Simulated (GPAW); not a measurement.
**How the functional moves the magnetism of zigzag Pt chain, bond 2.521 A**

Two starts of zigzag Pt chain, bond 2.521 A are run at each set of the functional. What moves?

Method: several functionals; plane waves with GPAW's PAW setups, scalar-relativistic, in GPAW 26.7.0.

## 1. The structure

The cell holds 2 atoms: 2 Pt. Cell: a = 12.000 Å, b = 12.000 Å, c = 3.025 Å, α = 90.0°, β = 90.0°, γ = 90.0°. model lattice. Vacuum lies along a and b. The structure's axis is c.

Structure file:

```cif
data_structure
_symmetry_space_group_name_H-M 'P 1'
_symmetry_Int_Tables_number 1
_cell_length_a 12.0000
_cell_length_b 12.0000
_cell_length_c 3.0252
_cell_angle_alpha 90.000
_cell_angle_beta 90.000
_cell_angle_gamma 90.000
_cell_volume 435.63
loop_
_atom_site_label
_atom_site_type_symbol
_atom_site_fract_x
_atom_site_fract_y
_atom_site_fract_z
_atom_site_occupancy
Pt1 Pt 0.41597 0.50000 0.00000 1
Pt2 Pt 0.58403 0.50000 0.50000 1
```

## 2. Set 1 (LDA), start ferro ++

Each set takes another functional on the same cell and mesh.

order1.py reads:

```python
import json
import numpy as np
from ase import Atoms
from ase.parallel import paropen, parprint
from gpaw import GPAW

atoms = Atoms(['Pt', 'Pt'],
    cell=[[12.0, 0.0, 0.0],
         [0.0, 12.0, 0.0],
         [0.0, 0.0, 3.0252]],
    scaled_positions=[[0.41596667, 0.5, 0.0],
         [0.58403333, 0.5, 0.5]],
    pbc=True,
    magmoms=[0.6, 0.6])
atoms.calc = GPAW(mode={'name': 'pw', 'ecut': 600},
    xc='LDA',
    kpts={'size': (1, 1, 10), 'gamma': True},
    occupations={'name': 'fermi-dirac', 'width': 0.05},
    convergence={'density': 1e-05, 'energy': 1e-05},
    maxiter=200,
    symmetry={'tolerance': 1e-4},
    txt='order1.txt')
e = atoms.get_potential_energy(force_consistent=True)
res = {'free_energy': e, 'energy_sigma0': atoms.get_potential_energy(), 'fermi_energy': atoms.calc.get_fermi_level()}
res['moments'] = atoms.get_magnetic_moments().tolist()
res['total'] = atoms.get_magnetic_moment()
parprint('site moments (muB):', np.round(res['moments'], 3))
parprint(f"total moment: {res['total']:.3f} muB")
parprint(f'free energy: {e:.6f} eV')
atoms.calc.write('order1.gpw')
with paropen('results.json', 'w') as f:
    json.dump(res, f)
```

The run is started by

```sh
OMP_NUM_THREADS=1 python3 order1.py > order1.log
```

Output:

```text
site moments (muB): [0.335 0.335]
total moment: 0.724 muB
free energy: -9.581337 eV

--- order1.txt ---
Input parameters:
  mode=PW(ecut=600),
  convergence={'density': 1e-05, 'energy': 1e-05},
  kpts=MonkhorstPack(size=(1, 1, 10), gamma=True),
  maxiter=200,
  occupations=Occupations(name='fermi-dirac', width=0.05),
  symmetry=Symmetry(tolerance=0.0001),
  xc=XC(name='LDA')

Diagonalizing LCAO Hamiltonian
Converting LCAO to pw mode
        .----------------------------.
       /|                            |
      / |                            |
     /  |                            |
    /   .----------------------------.
   /   /             Pt             /
  /   /                            /
 *   /                            /
 |  /            Pt              /
 | /                            /
 |/                            /
 *----------------------------*

Atoms  # Å, Bohr magnetons
|   | symbol |        x |        y |        z |    initial magnetic moments |
|---|--------|----------|----------|----------|-----------------------------|
| 0 |     Pt | 4.991600 | 6.000000 | 0.000000 | ( 0.0000,  0.0000,  0.6000) |
| 1 |     Pt | 7.008400 | 6.000000 | 1.512600 | ( 0.0000,  0.0000,  0.6000) |

Unit cell  # Å
| periodic |         x |         y |        z |   lengths |    angles |
|----------|-----------|-----------|----------|-----------|-----------|
|      yes | 12.000000 |  0.000000 | 0.000000 | 12.000000 | 90.000000 |
|      yes |  0.000000 | 12.000000 | 0.000000 | 12.000000 | 90.000000 |
|      yes |  0.000000 |  0.000000 | 3.025200 |  3.025200 | 90.000000 |

Number of symmetries: 4

BZ-sampling:
  Number of BZ points: 10
  Number of IBZ points: 6

  Monkhorst-Pack size: [1, 1, 10]
  Monkhorst-Pack shift: [0.0, 0.0, 0.05]

Plane wave coefficients: 14572
Cutoff: 600.0 eV

Spin-components: 2 (collinear spins)
Bands:           24
Projectors:      12
Spin-degeneracy: 1
Datatype:        complex128

Parallelization:
  kpt:    1
  domain: 1
  band:   1

Density:
  Valence electrons: 32.0
  Components: 2
  Grid points: [70 70 18]
  Charge: 0.0  # |e|

Potential:
  Grid points: [70 70 18]

[... setups left out ...]
Reference energy: -1000193.497738  # eV

eigensolver:
  PPCG
  Converge bands: occupied
  niter=2

density mixing:
  MSR1-Mixer
  Pratt-step length: 0.05
  Maximum mixing coefficient: 0.75
  Old densities: 10
  SVD Regularization: 0.005
  Good broyden scale: 1.0
  Trust region scale: 1.0
  Backstep threshold: 4.0
  History deletion threshold: 6.0
  Fourier metric: weight=20.0, sigma=0.015

occupation numbers:
  Fermi-Dirac:
    width: 0.0500  # eV

poisson solver:
  ecut: 4800.0  # eV

xc functional:
  name: None

convergence criteria:
- Maximum integral of absolute [dens]ity change: 1e-05 electrons / valence electron
- Maximum [total energy] change in last 3 cyles: 1e-05 eV / valence electron
- Maximum integral of absolute [eigenst]ate change: 4e-08 eV^2 / valence electron
maximum number of iterations: 200

SCF iterations
|iter     |      energy | eigst |  dens |  magmom |
|---------|-------------|-------|-------|---------|
|iter:   1|       0s |  -12.100587 | +0.37 |       |  +1.1974|
|iter:   2|       5s |  -11.405194 | -0.89 | -0.83 |  +1.1648|
|iter:   3|      10s |   -9.555395 | -0.58 | -0.89 |  +0.7663|
|iter:   4|      16s |   -9.550199 | -1.73 | -1.64 |  +0.6830|
|iter:   5|      22s |   -9.551298 | -2.39 | -1.88 |  +0.6132|
|iter:   6|      27s |   -9.553003 | -2.85 | -2.33 |  +0.6123|
|iter:   7|      33s |   -9.553556 | -3.33 | -2.59 |  +0.6324|
|iter:   8|      38s |   -9.554671 | -3.79 | -2.82 |  +0.6804|
|iter:   9|      44s |   -9.554944 | -4.29 | -3.07 |  +0.7043|
|iter:  10|      49s |   -9.555087 | -4.77 | -3.35 |  +0.7180|
|iter:  11|      54s |   -9.555149c| -5.19 | -3.91 |  +0.7230|
|iter:  12|      60s |   -9.555158c| -5.65 | -4.45 |  +0.7238|
|iter:  13|      65s |   -9.555159c| -6.07 | -4.90 |  +0.7238|
|iter:  14|      72s |   -9.555164c| -6.53 | -4.76 |  +0.7242|
|iter:  15|      78s |   -9.555163c| -6.94 | -5.43c|  +0.7241|
|iter:  16|      84s |   -9.555163c| -7.36 | -5.93c|  +0.7241|
|iter:  17|      88s |   -9.555163c| -7.61c| -6.45c|  +0.7241|

Converged in 17 steps
Energy contributions relative to reference atoms: (reference = -1000193.497738)

Energy contributions:
  Kinetic:         -28.050853
  Coulomb:          23.712294
  Zero:             -1.330050
  External:          0.000000
  Xc:               -3.860379
  Entropy:          -0.052348
  Spinorbit:         0.000000
  ----------------------------
  Free energy:      -9.581337
  Extrapolated:     -9.555163

dipole moment: (0.000004, 0.000004, -10.238418)  # |e|*Ang

Total magnetic moment: (0.000000, 0.000000, 0.724110)

Local magnetic moments
|        x |        y |        z |
|----------|----------|----------|
| 0.000000 | 0.000000 | 0.334937 |  # Pt   0
| 0.000000 | 0.000000 | 0.334937 |  # Pt   1

Fermi level: -4.496
Eigenvalues  # (at kpt = [0.000, 0.000, 0.000])
| band index |      eig [eV] | occ [0-1] |      eig [eV] | occ [0-1] |
|------------|---------------|-----------|---------------|-----------|
|          0 |       -56.515 |     1.000 |       -56.309 |     1.000 |
|        ... |               |           |               |           |
|          8 |        -7.652 |     1.000 |        -7.468 |     1.000 |
|          9 |        -6.979 |     1.000 |        -6.778 |     1.000 |
|         10 |        -6.011 |     1.000 |        -5.872 |     1.000 |
|         11 |        -5.775 |     1.000 |        -5.601 |     1.000 |
|         12 |        -5.485 |     1.000 |        -5.264 |     1.000 |
|         13 |        -5.082 |     1.000 |        -4.848 |     0.999 |
|         14 |        -4.936 |     1.000 |        -4.782 |     0.997 |
|         15 |        -4.574 |     0.828 |        -4.342 |     0.044 |
|         16 |        -4.416 |     0.169 |        -4.273 |     0.012 |
|         17 |        -3.931 |     0.000 |        -3.712 |     0.000 |
|         18 |        -1.661 |     0.000 |        -1.620 |     0.000 |
|         19 |        -0.989 |     0.000 |        -0.911 |     0.000 |
|         20 |         1.133 |     0.000 |         1.150 |     0.000 |
|         21 |         1.138 |     0.000 |         1.174 |     0.000 |
|         22 |         1.790 |     0.000 |         1.802 |     0.000 |
|         23 |         1.945 |     0.000 |         1.964 |     0.000 |

No gap
No difference between direct/indirect transitions
```

It took 98 s on 1 MPI rank of Intel Xeon Platinum 8488C (Sapphire Rapids), shared host; peak memory 0.42 GiB.

Numbers from this step:

| Item | Value |
| --- | --- |
| magnetization | 0.7241 μB |
| final state | ferromagnetic |
| largest moment | 0.3349 μB |

After 17 cycles the largest moment stands at 0.335 μB.

## 3. Set 1 (LDA), start antiferro +-

The second start gives the energy difference between the two end states, the quantity that is followed from set to set.

order2.py is the script of step 2 with these lines changed:

```diff
@@ -13,3 +13,3 @@
     pbc=True,
-    magmoms=[0.6, 0.6])
+    magmoms=[0.6, -0.6])
 atoms.calc = GPAW(mode={'name': 'pw', 'ecut': 600},
@@ -21,3 +21,3 @@
     symmetry={'tolerance': 1e-4},
-    txt='order1.txt')
+    txt='order2.txt')
 e = atoms.get_potential_energy(force_consistent=True)
@@ -29,3 +29,3 @@
 parprint(f'free energy: {e:.6f} eV')
-atoms.calc.write('order1.gpw')
+atoms.calc.write('order2.gpw')
 with paropen('results.json', 'w') as f:
```

The run is started by

```sh
OMP_NUM_THREADS=1 python3 order2.py > order2.log
```

Output:

```text
site moments (muB): [ 0. -0.]
total moment: -0.000 muB
free energy: -9.575928 eV

--- order2.txt ---
Input parameters:
  mode=PW(ecut=600),
  convergence={'density': 1e-05, 'energy': 1e-05},
  kpts=MonkhorstPack(size=(1, 1, 10), gamma=True),
  maxiter=200,
  occupations=Occupations(name='fermi-dirac', width=0.05),
  symmetry=Symmetry(tolerance=0.0001),
  xc=XC(name='LDA')

Diagonalizing LCAO Hamiltonian
Converting LCAO to pw mode
        .----------------------------.
       /|                            |
      / |                            |
     /  |                            |
    /   .----------------------------.
   /   /             Pt             /
  /   /                            /
 *   /                            /
 |  /            Pt              /
 | /                            /
 |/                            /
 *----------------------------*

Atoms  # Å, Bohr magnetons
|   | symbol |        x |        y |        z |    initial magnetic moments |
|---|--------|----------|----------|----------|-----------------------------|
| 0 |     Pt | 4.991600 | 6.000000 | 0.000000 | ( 0.0000,  0.0000,  0.6000) |
| 1 |     Pt | 7.008400 | 6.000000 | 1.512600 | ( 0.0000,  0.0000, -0.6000) |

Number of symmetries: 4

BZ-sampling:
  Number of BZ points: 10
  Number of IBZ points: 6

  Monkhorst-Pack size: [1, 1, 10]
  Monkhorst-Pack shift: [0.0, 0.0, 0.05]

Plane wave coefficients: 14572
Cutoff: 600.0 eV

Spin-components: 2 (collinear spins)
Bands:           24
Projectors:      12
Spin-degeneracy: 1
Datatype:        complex128

Parallelization:
  kpt:    1
  domain: 1
  band:   1

Density:
[...]
|iter:  13|      72s |   -9.542415c| -6.11 | -5.14c|  -0.0000|
|iter:  14|      79s |   -9.542415c| -6.50 | -5.57c|  -0.0000|
|iter:  15|      85s |   -9.542415c| -7.01 | -6.08c|  -0.0000|
|iter:  16|      90s |   -9.542415c| -7.41c| -6.45c|  -0.0000|

Converged in 16 steps
Energy contributions relative to reference atoms: (reference = -1000193.497738)

Energy contributions:
  Kinetic:         -28.152746
  Coulomb:          23.851944
  Zero:             -1.331325
  External:          0.000000
  Xc:               -3.876775
  Entropy:          -0.067027
  Spinorbit:         0.000000
  ----------------------------
  Free energy:      -9.575928
  Extrapolated:     -9.542415

dipole moment: (0.000004, 0.000004, -10.235820)  # |e|*Ang

Total magnetic moment: (0.000000, 0.000000, -0.000000)

Local magnetic moments
|        x |        y |         z |
|----------|----------|-----------|
| 0.000000 | 0.000000 |  0.000000 |  # Pt   0
| 0.000000 | 0.000000 | -0.000000 |  # Pt   1

Fermi level: -4.513
Eigenvalues  # (at kpt = [0.000, 0.000, 0.000])
| band index |      eig [eV] | occ [0-1] |      eig [eV] | occ [0-1] |
|------------|---------------|-----------|---------------|-----------|
|          0 |       -56.386 |     1.000 |       -56.386 |     1.000 |
|        ... |               |           |               |           |
|          7 |        -8.958 |     1.000 |        -8.958 |     1.000 |
|          8 |        -7.552 |     1.000 |        -7.552 |     1.000 |
|          9 |        -6.847 |     1.000 |        -6.847 |     1.000 |
|         10 |        -5.916 |     1.000 |        -5.916 |     1.000 |
[...]
|         20 |         1.146 |     0.000 |         1.146 |     0.000 |
|         21 |         1.162 |     0.000 |         1.162 |     0.000 |
|         22 |         1.798 |     0.000 |         1.798 |     0.000 |
|         23 |         1.956 |     0.000 |         1.956 |     0.000 |

No gap
No difference between direct/indirect transitions
```

Wall time 1.7 min (1 MPI rank); peak memory 0.42 GiB.

This step gave:

| Property | Result |
| --- | --- |
| final state | non-magnetic |

This start lies +2.7 meV a seeded atom from the first; its moments have collapsed.

## 4. Set 2 (PBE), start ferro ++

order1.py is the script of step 2 with these lines changed:

```diff
@@ -15,3 +15,3 @@
 atoms.calc = GPAW(mode={'name': 'pw', 'ecut': 600},
-    xc='LDA',
+    xc='PBE',
     kpts={'size': (1, 1, 10), 'gamma': True},
```

The run is started by

```sh
OMP_NUM_THREADS=1 python3 order1.py > order1.log
```

Output:

```text
site moments (muB): [0.374 0.374]
total moment: 0.800 muB
free energy: -8.218201 eV

--- order1.txt ---
Input parameters:
  mode=PW(ecut=600),
  convergence={'density': 1e-05, 'energy': 1e-05},
  kpts=MonkhorstPack(size=(1, 1, 10), gamma=True),
  maxiter=200,
  occupations=Occupations(name='fermi-dirac', width=0.05),
  symmetry=Symmetry(tolerance=0.0001),
  xc=XC(name='PBE')

Diagonalizing LCAO Hamiltonian
[...]
|         10 |        -5.701 |     1.000 |        -5.547 |     1.000 |
|         11 |        -5.466 |     1.000 |        -5.247 |     1.000 |
[...]
|         20 |         1.129 |     0.000 |         1.150 |     0.000 |
|         21 |         1.269 |     0.000 |         1.320 |     0.000 |
|         22 |         1.753 |     0.000 |         1.809 |     0.000 |
|         23 |         1.893 |     0.000 |         1.937 |     0.000 |

No gap
No difference between direct/indirect transitions


[key lines of the parts left out:]
Free energy:      -8.218201
Converged in 17 steps
dipole moment: (0.000004, 0.000004, -10.199313)  # |e|*Ang
Fermi level: -4.148
```

It took 99 s on 1 MPI rank; peak memory 0.45 GiB.

This step gave:

```
magnetization  : 0.8003 μB
final state    : ferromagnetic
largest moment : 0.3740 μB
```

The largest moment moves by +0.04 μB from set 1, at 1.0 times its CPU time.

## 5. Set 2 (PBE), start antiferro +-

order2.py is the script of step 3 with these lines changed:

```diff
@@ -15,3 +15,3 @@
 atoms.calc = GPAW(mode={'name': 'pw', 'ecut': 600},
-    xc='LDA',
+    xc='PBE',
     kpts={'size': (1, 1, 10), 'gamma': True},
```

The run is started by

```sh
OMP_NUM_THREADS=1 python3 order2.py > order2.log
```

Output:

```text
site moments (muB): [ 0. -0.]
total moment: 0.000 muB
free energy: -8.205919 eV

--- order2.txt ---
Input parameters:
  mode=PW(ecut=600),
  convergence={'density': 1e-05, 'energy': 1e-05},
  kpts=MonkhorstPack(size=(1, 1, 10), gamma=True),
  maxiter=200,
  occupations=Occupations(name='fermi-dirac', width=0.05),
  symmetry=Symmetry(tolerance=0.0001),
  xc=XC(name='PBE')

Diagonalizing LCAO Hamiltonian
[...]
|          9 |        -6.509 |     1.000 |        -6.509 |     1.000 |
|         10 |        -5.581 |     1.000 |        -5.581 |     1.000 |
[...]
|         20 |         1.143 |     0.000 |         1.143 |     0.000 |
|         21 |         1.305 |     0.000 |         1.305 |     0.000 |
|         22 |         1.782 |     0.000 |         1.782 |     0.000 |
|         23 |         1.917 |     0.000 |         1.917 |     0.000 |

No gap
No difference between direct/indirect transitions


[key lines of the parts left out:]
Free energy:      -8.205919
Converged in 16 steps
dipole moment: (0.000005, 0.000004, -10.195258)  # |e|*Ang
Fermi level: -4.180
```

It took 89 s on 1 MPI rank; peak memory 0.46 GiB.

This step gave:

| Quantity | Value |
| --- | --- |
| final state | non-magnetic |

This start lies +6.1 meV a seeded atom from the first, a change of +3.4 meV since set 1; its moments have collapsed.

## 6. Set 3 (revPBE), start ferro ++

order1.py is the script of step 4 with these lines changed:

```diff
@@ -15,3 +15,3 @@
 atoms.calc = GPAW(mode={'name': 'pw', 'ecut': 600},
-    xc='PBE',
+    xc='revPBE',
     kpts={'size': (1, 1, 10), 'gamma': True},
```

The run is started by

```sh
OMP_NUM_THREADS=1 python3 order1.py > order1.log
```

Output:

```text
site moments (muB): [0.372 0.372]
total moment: 0.788 muB
free energy: -7.675491 eV

--- order1.txt ---
Input parameters:
  mode=PW(ecut=600),
  convergence={'density': 1e-05, 'energy': 1e-05},
  kpts=MonkhorstPack(size=(1, 1, 10), gamma=True),
  maxiter=200,
  occupations=Occupations(name='fermi-dirac', width=0.05),
  symmetry=Symmetry(tolerance=0.0001),
  xc=XC(name='revPBE')

Diagonalizing LCAO Hamiltonian
[...]
|         10 |        -5.580 |     1.000 |        -5.426 |     1.000 |
|         11 |        -5.345 |     1.000 |        -5.125 |     1.000 |
[...]
|         20 |         1.072 |     0.000 |         1.093 |     0.000 |
|         21 |         1.314 |     0.000 |         1.353 |     0.000 |
|         22 |         1.677 |     0.000 |         1.738 |     0.000 |
|         23 |         1.809 |     0.000 |         1.844 |     0.000 |

No gap
No difference between direct/indirect transitions


[key lines of the parts left out:]
Free energy:      -7.675491
Converged in 17 steps
dipole moment: (0.000005, 0.000004, -10.184900)  # |e|*Ang
Fermi level: -4.029
```

It took 88 s on 1 MPI rank; peak memory 0.46 GiB.

This step gave:

```yaml
magnetization: 0.7884 μB
final_state: ferromagnetic
largest_moment: 0.3715 μB
```

The largest moment is that of set 2, at 0.89 times its CPU time.

## 7. Set 3 (revPBE), start antiferro +-

order2.py is the script of step 5 with these lines changed:

```diff
@@ -15,3 +15,3 @@
 atoms.calc = GPAW(mode={'name': 'pw', 'ecut': 600},
-    xc='PBE',
+    xc='revPBE',
     kpts={'size': (1, 1, 10), 'gamma': True},
```

The run is started by

```sh
OMP_NUM_THREADS=1 python3 order2.py > order2.log
```

Output:

```text
site moments (muB): [ 0. -0.]
total moment: 0.000 muB
free energy: -7.663020 eV

--- order2.txt ---
Input parameters:
  mode=PW(ecut=600),
  convergence={'density': 1e-05, 'energy': 1e-05},
  kpts=MonkhorstPack(size=(1, 1, 10), gamma=True),
  maxiter=200,
  occupations=Occupations(name='fermi-dirac', width=0.05),
  symmetry=Symmetry(tolerance=0.0001),
  xc=XC(name='revPBE')

Diagonalizing LCAO Hamiltonian
[...]
|          9 |        -6.394 |     1.000 |        -6.394 |     1.000 |
|         10 |        -5.463 |     1.000 |        -5.463 |     1.000 |
[...]
|         20 |         1.086 |     0.000 |         1.086 |     0.000 |
|         21 |         1.341 |     0.000 |         1.341 |     0.000 |
|         22 |         1.709 |     0.000 |         1.709 |     0.000 |
|         23 |         1.827 |     0.000 |         1.827 |     0.000 |

No gap
No difference between direct/indirect transitions


[key lines of the parts left out:]
Free energy:      -7.663020
Converged in 16 steps
dipole moment: (0.000005, 0.000004, -10.181516)  # |e|*Ang
Fermi level: -4.067
```

The job ended after 85 s (1 MPI rank; peak memory 0.45 GiB).

This step gave:

```
final state : non-magnetic
```

This start lies +6.2 meV a seeded atom from the first, a change of +0.1 meV since set 2; its moments have collapsed.

## 8. Set 4 (RPBE), start ferro ++

order1.py is the script of step 6 with these lines changed:

```diff
@@ -15,3 +15,3 @@
 atoms.calc = GPAW(mode={'name': 'pw', 'ecut': 600},
-    xc='revPBE',
+    xc='RPBE',
     kpts={'size': (1, 1, 10), 'gamma': True},
```

The run is started by

```sh
OMP_NUM_THREADS=1 python3 order1.py > order1.log
```

Output:

```text
site moments (muB): [0.373 0.373]
total moment: 0.790 muB
free energy: -7.570427 eV

--- order1.txt ---
Input parameters:
  mode=PW(ecut=600),
  convergence={'density': 1e-05, 'energy': 1e-05},
  kpts=MonkhorstPack(size=(1, 1, 10), gamma=True),
  maxiter=200,
  occupations=Occupations(name='fermi-dirac', width=0.05),
  symmetry=Symmetry(tolerance=0.0001),
  xc=XC(name='RPBE')

Diagonalizing LCAO Hamiltonian
[...]
|         10 |        -5.569 |     1.000 |        -5.415 |     1.000 |
|         11 |        -5.334 |     1.000 |        -5.113 |     1.000 |
[...]
|         20 |         1.102 |     0.000 |         1.118 |     0.000 |
|         21 |         1.257 |     0.000 |         1.298 |     0.000 |
|         22 |         1.715 |     0.000 |         1.781 |     0.000 |
|         23 |         1.807 |     0.000 |         1.855 |     0.000 |

No gap
No difference between direct/indirect transitions


[key lines of the parts left out:]
Free energy:      -7.570427
Converged in 17 steps
dipole moment: (0.000005, 0.000004, -10.179619)  # |e|*Ang
Fermi level: -4.017
```

Elapsed: 1.9 min, on 1 MPI rank; peak memory 0.45 GiB.

Numbers from this step:

```
magnetization  : 0.7897 μB
final state    : ferromagnetic
largest moment : 0.3726 μB
```

The largest moment is that of set 3, at 1.3 times its CPU time.

(Continued in part 2 of 2.)

[Logs and program files are shortened in this print: banners, set-up blocks, solver, clock and traceback lines can be left out without a mark of their own.]

[Logs are printed without paths, hosts, clocks, repeated set-up lines and the standing remarks that a program may print on its own settings, such as how far it seeks lower states.]

[Hosts, paths, dates, database ids (printed as entryN), source tags and the programs' standing remarks are cut or masked in the printed files.]

[Where a cell is said to come from a database of computed structures, the database is the Materials Project.]
